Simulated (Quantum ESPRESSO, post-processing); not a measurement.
# 2H-WSeTe, 1 layer: a series in biaxial strain, part 7 of 7

Aim: how the results for 2H-WSeTe, 1 layer change with biaxial strain.

Quantum ESPRESSO 7.5; plane-wave DFT, PBE, GBRV ultrasoft pseudopotentials.

So far. Step 9 (Relaxing the ions, 3 %): The relaxation lowers the energy by 7 meV an atom.

**11. Relaxation with pw.x, 4 %**

File m8.relax.in:

```
&control
  prefix = 'm8.relax'
  outdir = './out'
  pseudo_dir = './pseudo'
  nstep = 40
  forc_conv_thr = 0.0003
  calculation = 'relax'
  tstress = .true.
/
&system
  ibrav = 0
  nat = 3
  ntyp = 3
  ecutwfc = 50
  ecutrho = 250
  occupations = 'smearing'
  smearing = 'fd'
  degauss = 0.002
/
&electrons
  conv_thr = 1e-09
  mixing_beta = 0.4
  electron_maxstep = 120
  mixing_mode = 'plain'
/
&ions
/
ATOMIC_SPECIES
  Te  127.6000  te_pbe_v1.uspp.F.UPF
  W   183.8400  w_pbe_v1.2.uspp.F.UPF
  Se  78.9710  se_pbe_v1.uspp.F.UPF
CELL_PARAMETERS angstrom
  3.57765397184000 0.00000000000000 0.00000000000000
  -1.78882698592000 3.09833922632000 0.00000000000000
  0.00000000000000 0.00000000000000 18.85754675600000
ATOMIC_POSITIONS crystal
  Te  0.333333333300 0.666666666700 0.407024988500
  W   0.000000000000 0.000000000000 0.506884014100
  Se  0.333333333300 0.666666666700 0.592940234400
K_POINTS automatic
  12 12 1 0 0 0
```

On the command line:

```
$ OMP_NUM_THREADS=1 mpirun -n 8 pw.x -nk 8 -in m8.relax.in > m8.relax.out
```

The program printed:

```text
[banner, memory and clock lines left out]
Program PWSCF v.7.5 starts
[...]
Message from routine setup:
[...]
number of electrons       =        26.00
     number of Kohn-Sham states=           17
     kinetic-energy cutoff     =      50.0000  Ry
     charge density cutoff     =     250.0000  Ry
[...]
number of k points=    19  Fermi-Dirac smearing, width (Ry)=  0.0020
[...]
Dense  grid:    93911 G-vectors     FFT dimensions: (  36,  36, 180)
[...]
negative rho (up, down):  6.264E-02 0.000E+00
     Starting wfcs are   21 randomized atomic wfcs
[...]
negative rho (up, down):  6.436E-02 0.000E+00
[...]
estimated scf accuracy    <       0.10247992 Ry
[...]
negative rho (up, down):  6.476E-02 0.000E+00
[...]
estimated scf accuracy    <       0.22092960 Ry
[...]
negative rho (up, down):  6.626E-02 0.000E+00
[...]
estimated scf accuracy    <       0.01752155 Ry
[...]
negative rho (up, down):  6.723E-02 0.000E+00
[...]
estimated scf accuracy    <       0.00110971 Ry
[...]
negative rho (up, down):  6.733E-02 0.000E+00
[...]
estimated scf accuracy    <       0.00061811 Ry
[...]
negative rho (up, down):  6.737E-02 0.000E+00
[...]
estimated scf accuracy    <       0.00011331 Ry
[...]
negative rho (up, down):  6.734E-02 0.000E+00
[...]
estimated scf accuracy    <       0.00003358 Ry
[...]
negative rho (up, down):  6.728E-02 0.000E+00
[...]
estimated scf accuracy    <       0.00000045 Ry
[...]
negative rho (up, down):  6.724E-02 0.000E+00
[...]
estimated scf accuracy    <       0.00000005 Ry
[...]
negative rho (up, down):  6.722E-02 0.000E+00
[...]
estimated scf accuracy    <          8.4E-09 Ry
[...]
negative rho (up, down):  6.722E-02 0.000E+00
[...]
estimated scf accuracy    <          7.6E-09 Ry
[...]
negative rho (up, down):  6.722E-02 0.000E+00
[...]
estimated scf accuracy    <          1.2E-09 Ry
[...]
negative rho (up, down):  6.722E-02 0.000E+00
[...]
the Fermi energy is     0.6092 ev
!    total energy              =    -229.29044874 Ry
     estimated scf accuracy    <          9.6E-11 Ry
     smearing contrib. (-TS)   =      -0.00000000 Ry
     internal energy E=F+TS    =    -229.29044874 Ry
[...]
one-electron contribution =    -777.50788425 Ry
     hartree contribution      =     389.00320726 Ry
     xc contribution           =     -85.22087184 Ry
     ewald contribution        =     244.43510009 Ry
     convergence has been achieved in  13 iterations
     negative rho (up, down):  6.722E-02 0.000E+00
[...]
Total force =     0.039678     Total SCF correction =     0.000036
[...]
negative rho (up, down):  6.722E-02 0.000E+00
[...]
negative rho (up, down):  6.725E-02 0.000E+00
[...]
negative rho (up, down):  6.725E-02 0.000E+00
[...]
estimated scf accuracy    <       0.00008769 Ry
[...]
negative rho (up, down):  6.724E-02 0.000E+00
[...]
estimated scf accuracy    <       0.00012980 Ry
[...]
negative rho (up, down):  6.724E-02 0.000E+00
[...]
estimated scf accuracy    <       0.00001488 Ry
[...]
negative rho (up, down):  6.724E-02 0.000E+00
[...]
estimated scf accuracy    <       0.00001045 Ry
[...]
negative rho (up, down):  6.724E-02 0.000E+00
[...]
estimated scf accuracy    <       0.00000061 Ry
[...]
negative rho (up, down):  6.724E-02 0.000E+00
[...]
estimated scf accuracy    <       0.00000007 Ry
[...]
negative rho (up, down):  6.724E-02 0.000E+00
[...]
estimated scf accuracy    <       0.00000002 Ry
[...]
negative rho (up, down):  6.724E-02 0.000E+00
[...]
estimated scf accuracy    <          1.3E-09 Ry
[...]
negative rho (up, down):  6.724E-02 0.000E+00
[...]
the Fermi energy is     0.5977 ev
!    total energy              =    -229.29180925 Ry
     estimated scf accuracy    <          5.4E-11 Ry
     smearing contrib. (-TS)   =      -0.00000000 Ry
     internal energy E=F+TS    =    -229.29180925 Ry
[...]
one-electron contribution =    -780.46488867 Ry
     hartree contribution      =     390.47407043 Ry
     xc contribution           =     -85.24140069 Ry
     ewald contribution        =     245.94040969 Ry
     convergence has been achieved in   9 iterations
     negative rho (up, down):  6.724E-02 0.000E+00
[...]
Total force =     0.028822     Total SCF correction =     0.000018
[...]
negative rho (up, down):  6.724E-02 0.000E+00
[...]
negative rho (up, down):  6.726E-02 0.000E+00
[...]
negative rho (up, down):  6.726E-02 0.000E+00
[...]
estimated scf accuracy    <       0.00010697 Ry
[...]
negative rho (up, down):  6.725E-02 0.000E+00
[...]
estimated scf accuracy    <       0.00015654 Ry
[...]
negative rho (up, down):  6.725E-02 0.000E+00
[...]
estimated scf accuracy    <       0.00001806 Ry
[...]
negative rho (up, down):  6.725E-02 0.000E+00
[...]
estimated scf accuracy    <       0.00001198 Ry
[...]
negative rho (up, down):  6.725E-02 0.000E+00
[...]
estimated scf accuracy    <       0.00000068 Ry
[...]
negative rho (up, down):  6.725E-02 0.000E+00
[...]
estimated scf accuracy    <       0.00000009 Ry
[...]
negative rho (up, down):  6.725E-02 0.000E+00
[...]
estimated scf accuracy    <       0.00000003 Ry
[...]
negative rho (up, down):  6.725E-02 0.000E+00
[...]
estimated scf accuracy    <          1.0E-09 Ry
[...]
negative rho (up, down):  6.725E-02 0.000E+00
[...]
estimated scf accuracy    <          1.4E-10 Ry
[...]
negative rho (up, down):  6.725E-02 0.000E+00
[...]
the Fermi energy is     0.5848 ev
!    total energy              =    -229.29280180 Ry
     estimated scf accuracy    <          3.3E-11 Ry
     smearing contrib. (-TS)   =      -0.00000000 Ry
     internal energy E=F+TS    =    -229.29280180 Ry
[...]
one-electron contribution =    -783.74228142 Ry
     hartree contribution      =     392.10394615 Ry
     xc contribution           =     -85.26453749 Ry
     ewald contribution        =     247.61007096 Ry
     convergence has been achieved in  10 iterations
     negative rho (up, down):  6.725E-02 0.000E+00
[...]
Total force =     0.016267     Total SCF correction =     0.000023
[...]
negative rho (up, down):  6.725E-02 0.000E+00
[...]
negative rho (up, down):  6.726E-02 0.000E+00
[...]
negative rho (up, down):  6.726E-02 0.000E+00
[...]
estimated scf accuracy    <       0.00018475 Ry
[...]
negative rho (up, down):  6.725E-02 0.000E+00
[...]
estimated scf accuracy    <       0.00027297 Ry
[...]
negative rho (up, down):  6.724E-02 0.000E+00
[...]
estimated scf accuracy    <       0.00002351 Ry
[...]
negative rho (up, down):  6.724E-02 0.000E+00
[...]
estimated scf accuracy    <       0.00002201 Ry
[...]
negative rho (up, down):  6.724E-02 0.000E+00
[...]
estimated scf accuracy    <       0.00000100 Ry
[...]
negative rho (up, down):  6.724E-02 0.000E+00
[...]
estimated scf accuracy    <       0.00000017 Ry
[...]
negative rho (up, down):  6.724E-02 0.000E+00
[...]
estimated scf accuracy    <       0.00000006 Ry
[...]
negative rho (up, down):  6.724E-02 0.000E+00
[...]
estimated scf accuracy    <          2.2E-09 Ry
[...]
negative rho (up, down):  6.724E-02 0.000E+00
[...]
estimated scf accuracy    <          1.1E-10 Ry
[...]
negative rho (up, down):  6.724E-02 0.000E+00
[...]
the Fermi energy is     0.5678 ev
!    total energy              =    -229.29324463 Ry
     estimated scf accuracy    <          6.3E-12 Ry
     smearing contrib. (-TS)   =      -0.00000000 Ry
     internal energy E=F+TS    =    -229.29324463 Ry
[...]
one-electron contribution =    -787.99126850 Ry
     hartree contribution      =     394.21599131 Ry
     xc contribution           =     -85.29512862 Ry
     ewald contribution        =     249.77716118 Ry
     convergence has been achieved in  10 iterations
     negative rho (up, down):  6.724E-02 0.000E+00
[...]
Total force =     0.001025     Total SCF correction =     0.000005
[...]
negative rho (up, down):  6.724E-02 0.000E+00
[...]
negative rho (up, down):  6.724E-02 0.000E+00
[...]
negative rho (up, down):  6.724E-02 0.000E+00
[...]
estimated scf accuracy    <       0.00000051 Ry
[...]
negative rho (up, down):  6.724E-02 0.000E+00
[...]
estimated scf accuracy    <       0.00000069 Ry
[...]
negative rho (up, down):  6.724E-02 0.000E+00
[...]
estimated scf accuracy    <       0.00000003 Ry
[...]
negative rho (up, down):  6.724E-02 0.000E+00
[...]
estimated scf accuracy    <          7.9E-09 Ry
[...]
negative rho (up, down):  6.724E-02 0.000E+00
[...]
estimated scf accuracy    <       0.00000001 Ry
[...]
negative rho (up, down):  6.724E-02 0.000E+00
[...]
estimated scf accuracy    <          2.1E-10 Ry
[...]
negative rho (up, down):  6.724E-02 0.000E+00
[...]
estimated scf accuracy    <          6.5E-11 Ry
[...]
negative rho (up, down):  6.724E-02 0.000E+00
[...]
the Fermi energy is     0.5691 ev
!    total energy              =    -229.29324603 Ry
     estimated scf accuracy    <          2.0E-12 Ry
     smearing contrib. (-TS)   =      -0.00000000 Ry
     internal energy E=F+TS    =    -229.29324603 Ry
[...]
one-electron contribution =    -787.77599496 Ry
     hartree contribution      =     394.10903389 Ry
     xc contribution           =     -85.29356827 Ry
     ewald contribution        =     249.66728331 Ry
     convergence has been achieved in   8 iterations
     negative rho (up, down):  6.724E-02 0.000E+00
[...]
Total force =     0.000153     Total SCF correction =     0.000008
[...]
negative rho (up, down):  6.724E-02 0.000E+00
[...]
```

It took 66 s on 8 MPI ranks of Arm Neoverse V1, shared host; peak memory 1.5 GiB; 8.8 min of CPU time.

Relaxation path:

| step | energy less that of the first step (eV) | largest force (eV/Å) |
| --- | --- | --- |
| 1 | 0.0000 | 0.7493 |
| 2 | -0.0185 | 0.5408 |
| 3 | -0.0320 | 0.3016 |
| 4 | -0.0380 | 0.0215 |
| 5 | -0.0381 | 0.0031 |

The atoms that moved most (Å):

```
atom     dx     dy      dz  length
 Te1  0.000  0.000   0.053   0.053
 Se3  0.000  0.000  -0.050   0.050
```

The relaxed structure:

```
CELL_PARAMETERS angstrom
3.57765 0.00000 0.00000
-1.78883 3.09834 0.00000
0.00000 0.00000 18.85755
ATOMIC_POSITIONS crystal
Te 0.33333 0.66667 0.40983
W 0.00000 0.00000 0.50672
Se 0.33333 0.66667 0.59030
```

The relaxation lowers the energy by 13 meV an atom.

Read from the output:

- free energy: -3119.6935 eV
- Fermi energy: 0.5691 eV

**12. Self-consistent run, 4 %**

File m8.scf.in:

```
&control
  prefix = 'm8.scf'
  outdir = './out'
  pseudo_dir = './pseudo'
  calculation = 'scf'
  tprnfor = .true.
  tefield = .true.
  dipfield = .true.
/
&system
  ibrav = 0
  nat = 3
  ntyp = 3
  ecutwfc = 40
  ecutrho = 200
  occupations = 'smearing'
  smearing = 'fd'
  degauss = 0.002
  edir = 3
  emaxpos = 0.97
  eopreg = 0.04
  eamp = 0.0
  nbnd = 17
/
&electrons
  conv_thr = 1e-09
  mixing_beta = 0.4
  electron_maxstep = 120
  mixing_mode = 'plain'
/
ATOMIC_SPECIES
  Te  127.6000  te_pbe_v1.uspp.F.UPF
  W   183.8400  w_pbe_v1.2.uspp.F.UPF
  Se  78.9710  se_pbe_v1.uspp.F.UPF
CELL_PARAMETERS angstrom
  3.57765397184000 0.00000000000000 0.00000000000000
  -1.78882698592000 3.09833922632000 0.00000000000000
  0.00000000000000 0.00000000000000 18.85754675600000
ATOMIC_POSITIONS crystal
  Te  0.333333333300 0.666666666700 0.409834754900
  W   0.000000000000 0.000000000000 0.506718384200
  Se  0.333333333300 0.666666666700 0.590296097900
K_POINTS automatic
  12 12 1 0 0 0
```

On the command line:

```
$ OMP_NUM_THREADS=1 mpirun -n 8 pw.x -nk 8 -in m8.scf.in > m8.scf.out
```

The program printed:

```text
[banner, memory and clock lines left out]
Program PWSCF v.7.5 starts
[...]
number of electrons       =        26.00
     number of Kohn-Sham states=           17
     kinetic-energy cutoff     =      40.0000  Ry
     charge density cutoff     =     200.0000  Ry
[...]
number of k points=    74  Fermi-Dirac smearing, width (Ry)=  0.0020
[...]
Dense  grid:    67373 G-vectors     FFT dimensions: (  32,  32, 162)
[...]
negative rho (up, down):  6.582E-02 0.000E+00
[...]
Starting wfcs are   21 randomized atomic wfcs
[...]
negative rho (up, down):  6.688E-02 0.000E+00
[...]
estimated scf accuracy    <       0.10889448 Ry
[...]
negative rho (up, down):  6.706E-02 0.000E+00
[...]
estimated scf accuracy    <       0.49588814 Ry
[...]
negative rho (up, down):  6.803E-02 0.000E+00
[...]
estimated scf accuracy    <       0.01906579 Ry
[...]
negative rho (up, down):  6.844E-02 0.000E+00
[...]
estimated scf accuracy    <       0.00345683 Ry
[...]
negative rho (up, down):  6.884E-02 0.000E+00
[...]
estimated scf accuracy    <       0.00098242 Ry
[...]
negative rho (up, down):  6.891E-02 0.000E+00
[...]
estimated scf accuracy    <       0.00010040 Ry
[...]
negative rho (up, down):  6.886E-02 0.000E+00
[...]
estimated scf accuracy    <       0.00000846 Ry
[...]
negative rho (up, down):  6.882E-02 0.000E+00
[...]
estimated scf accuracy    <       0.00000379 Ry
[...]
negative rho (up, down):  6.880E-02 0.000E+00
[...]
estimated scf accuracy    <       0.00000089 Ry
[...]
negative rho (up, down):  6.879E-02 0.000E+00
[...]
estimated scf accuracy    <       0.00000002 Ry
[...]
negative rho (up, down):  6.879E-02 0.000E+00
[...]
estimated scf accuracy    <       0.00000002 Ry
[...]
negative rho (up, down):  6.879E-02 0.000E+00
[...]
Total length         34.2102 bohr
[...]
estimated scf accuracy    <          3.2E-09 Ry
[...]
negative rho (up, down):  6.879E-02 0.000E+00
[...]
Computed dipole along edir(3) :
        Dipole               -0.0783 Ry au,         -0.1990 Debye
        Dipole field         -0.0007 Ry au,
        Potential amp.        0.0477 Ry
        Total length         34.2102 bohr
[...]
the Fermi energy is     0.5731 ev
!    total energy              =    -229.28795699 Ry
     estimated scf accuracy    <          3.0E-11 Ry
     smearing contrib. (-TS)   =      -0.00000000 Ry
     internal energy E=F+TS    =    -229.28795699 Ry
[...]
one-electron contribution =    -787.74596617 Ry
     hartree contribution      =     394.08495650 Ry
     xc contribution           =     -85.29428528 Ry
     ewald contribution        =     249.66728338 Ry
     electric field correction =       0.00005458 Ry
     convergence has been achieved in  13 iterations
     negative rho (up, down):  6.879E-02 0.000E+00
[...]
Total force =     0.000006     Total SCF correction =     0.000029
[...]
```

Elapsed: 31 s, on 8 MPI ranks; peak memory 1.3 GiB; 4.1 min of CPU time.

This step gave:

* free energy: -3119.6216 eV
* Fermi energy: 0.5731 eV
* dipole along the normal: -0.04143 e·Å
* valence top, on the run's zero: 0.1891 eV
* conduction bottom, on the run's zero: 0.9626 eV
* gap by band count: 0.7735 eV

**13. The series side by side**

The series in one table, energies over the lowest:

| biaxial strain | energy (eV) | gap along the path (eV) | upper vacuum level over the valence top of the mesh (eV) | lower vacuum level over that top (eV) |
| --- | --- | --- | --- | --- |
| -4 % | 0.1412 | 1.295 | 5.185 | 4.422 |
| -3 % | 0.0786 | 1.327 | 5.199 | 4.447 |
| -2 % | 0.0350 | 1.361 | 5.219 | 4.477 |
| -1 % | 0.0092 | 1.394 | 5.243 | 4.51 |
| 0 % | 0.0000 | 1.353 | 5.27 | 4.548 |
| 1 % | 0.0062 | 1.24 | 5.302 | 4.59 |
| 2 % | 0.0271 | 1.124 | 5.324 | 4.622 |
| 3 % | 0.0617 | 0.9415 | 5.271 | 4.582 |
| 4 % | 0.1092 | 0.7734 | 5.224 | 4.548 |

**14. The arithmetic**

A parabola through the energies within ±2 % has E = 77.70 eV × ε² -0.189 eV × ε; for the curvature, over A = 10.249 Å² this is 77.70 × 1/10.249 × 16.02 = 121 N/m.

**15. What came out**

| Item | Value |
| --- | --- |
| C11 + C12 | 121 N/m |
| gap along the path, at -4 % and at 4 % | 1.30, 0.77 eV |
| upper vacuum level over the valence top of the mesh, at -4 % and at 4 % | 5.18, 5.22 eV |
| lower vacuum level over that top, at -4 % and at 4 % | 4.42, 4.55 eV |

What this shows: The series holds 9 members; C11 + C12: 121 N/m (PBE, GBRV ultrasoft). The energy is lowest near zero strain. From -4 % to 4 % the gap along the path goes from 1.30 to 0.77 eV by way of 1.39 at -1 %. From -4 % to 4 % the upper vacuum level over the valence top of the mesh goes from 5.18 to 5.22 eV by way of 5.32 at 2 %. From -4 % to 4 % the lower vacuum level over that top goes from 4.42 to 4.55 eV by way of 4.62 at 2 %. Semilocal gaps are too small; the 1×1 cell can't ripple over many cells under compression as a free sheet would. No spin-orbit coupling.

[Logs are printed without paths, hosts, clocks, repeated set-up lines and the standing remarks that a program may print on its own settings, such as how far it seeks lower states.]

[Hosts, paths, dates, database ids (printed as entryN), source tags and the programs' standing remarks are cut or masked in the printed files.]

[Maps of the electrostatic potential energy from the unnamed code leave out the sawtooth potential of an applied field or a dipole correction, so their vacuum need not be flat; planar profiles and work functions include it.]
